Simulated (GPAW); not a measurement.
# C2 chain between two C chains: current against bias, fitted and tested on a withheld row

System: C2 chain between two C chains, 14 C in the cell. Cell as run: a = 9.000, b = 9.000, c = 17.870 Å, angles 90.0, 90.0, 90.0°, 14 atoms. From the study “Carbon chains between two C chains: a series of junctions”.

Method: GPAW LCAO, PAW setups; Landauer transmission from Green's functions with principal layers (ASE), zero bias; GPAW LCAO, PAW setups; Landauer transmission from Green's functions with principal layers (ASE), zero bias (GPAW 26.7.0). Settings shared by all rows: carbon atoms 2, DZP basis, LDA, grid spacing 0.2 Å, smearing width 0.1 eV, energies (-2, 2, 0.05) eV, broadening 0.0001 eV, 22 k-points along the leads, period 5.12 Å, temperature 300 K. The geometry was built from estimated bond lengths and not relaxed, so the numbers describe this model structure. The carbon chain was built with bonds alternating at 1.23 and 1.34 Å whatever its length, whereas odd chains relax to a symmetric, cumulene-like pattern, so even-odd steps are partly an artefact of the construction. The currents use the zero-bias T(E) throughout, which holds only while the bias is small against the distance to the nearest feature.

Current through one cell, from the zero-bias transmission, 2. The runs together.

Results; the value marked ? is withheld:

```tsv
bias (V)	current (μA)
0.1	15.4
0.2	30.8
0.5	?
1	154.2
1.5	231.3
2	308.3
```

Choose a law, fit it, and give the withheld current (bias = 0.5 V).

**Law.** With a transmission fixed at zero bias and a window split evenly, the current is odd in the bias: the first term is the conductance and the next ones follow the change of the transmission across the window. In symbols, I = c1 V + c3 V³ + c5 V⁵, with current in μA.

**Fit.** Least squares on 5 rows gives c1 = 154.131, c3 = 0.069336 and c5 = -0.016203.

```tsv
bias (V)	computed	fit	computed − fit
0.1	15.4	15.41	-0.01
0.2	30.8	30.83	-0.03
1	154.2	154.18	0.02
1.5	231.3	231.31	-0.01
2	308.3	308.30	0.00
```

In this fit the linear term is a conductance of 1.99 G₀ (G₀ = 77.48 μS).

**Prediction.** At bias = 0.5 V the law predicts 77.07 μA. The computed value is 77.1 μA, within one unit of its last digit of the prediction. The row lies between fitted rows, so this is an interpolation. The miss is of the size of the rounding of the printed values.

Measured cost: 16 s on 1 thread of Arm Neoverse V2, shared host (GPAW, transmission, LDA, LCAO, C, 14 atoms, k-mesh 1×1×4, basis dzp, transverse mesh 1×1).

[Logs are printed without paths, hosts, clocks, repeated set-up lines and the standing remarks that a program may print on its own settings, such as how far it seeks lower states.]

[Hosts, paths, dates, database ids (printed as entryN), source tags and the programs' standing remarks are cut or masked in the printed files.]
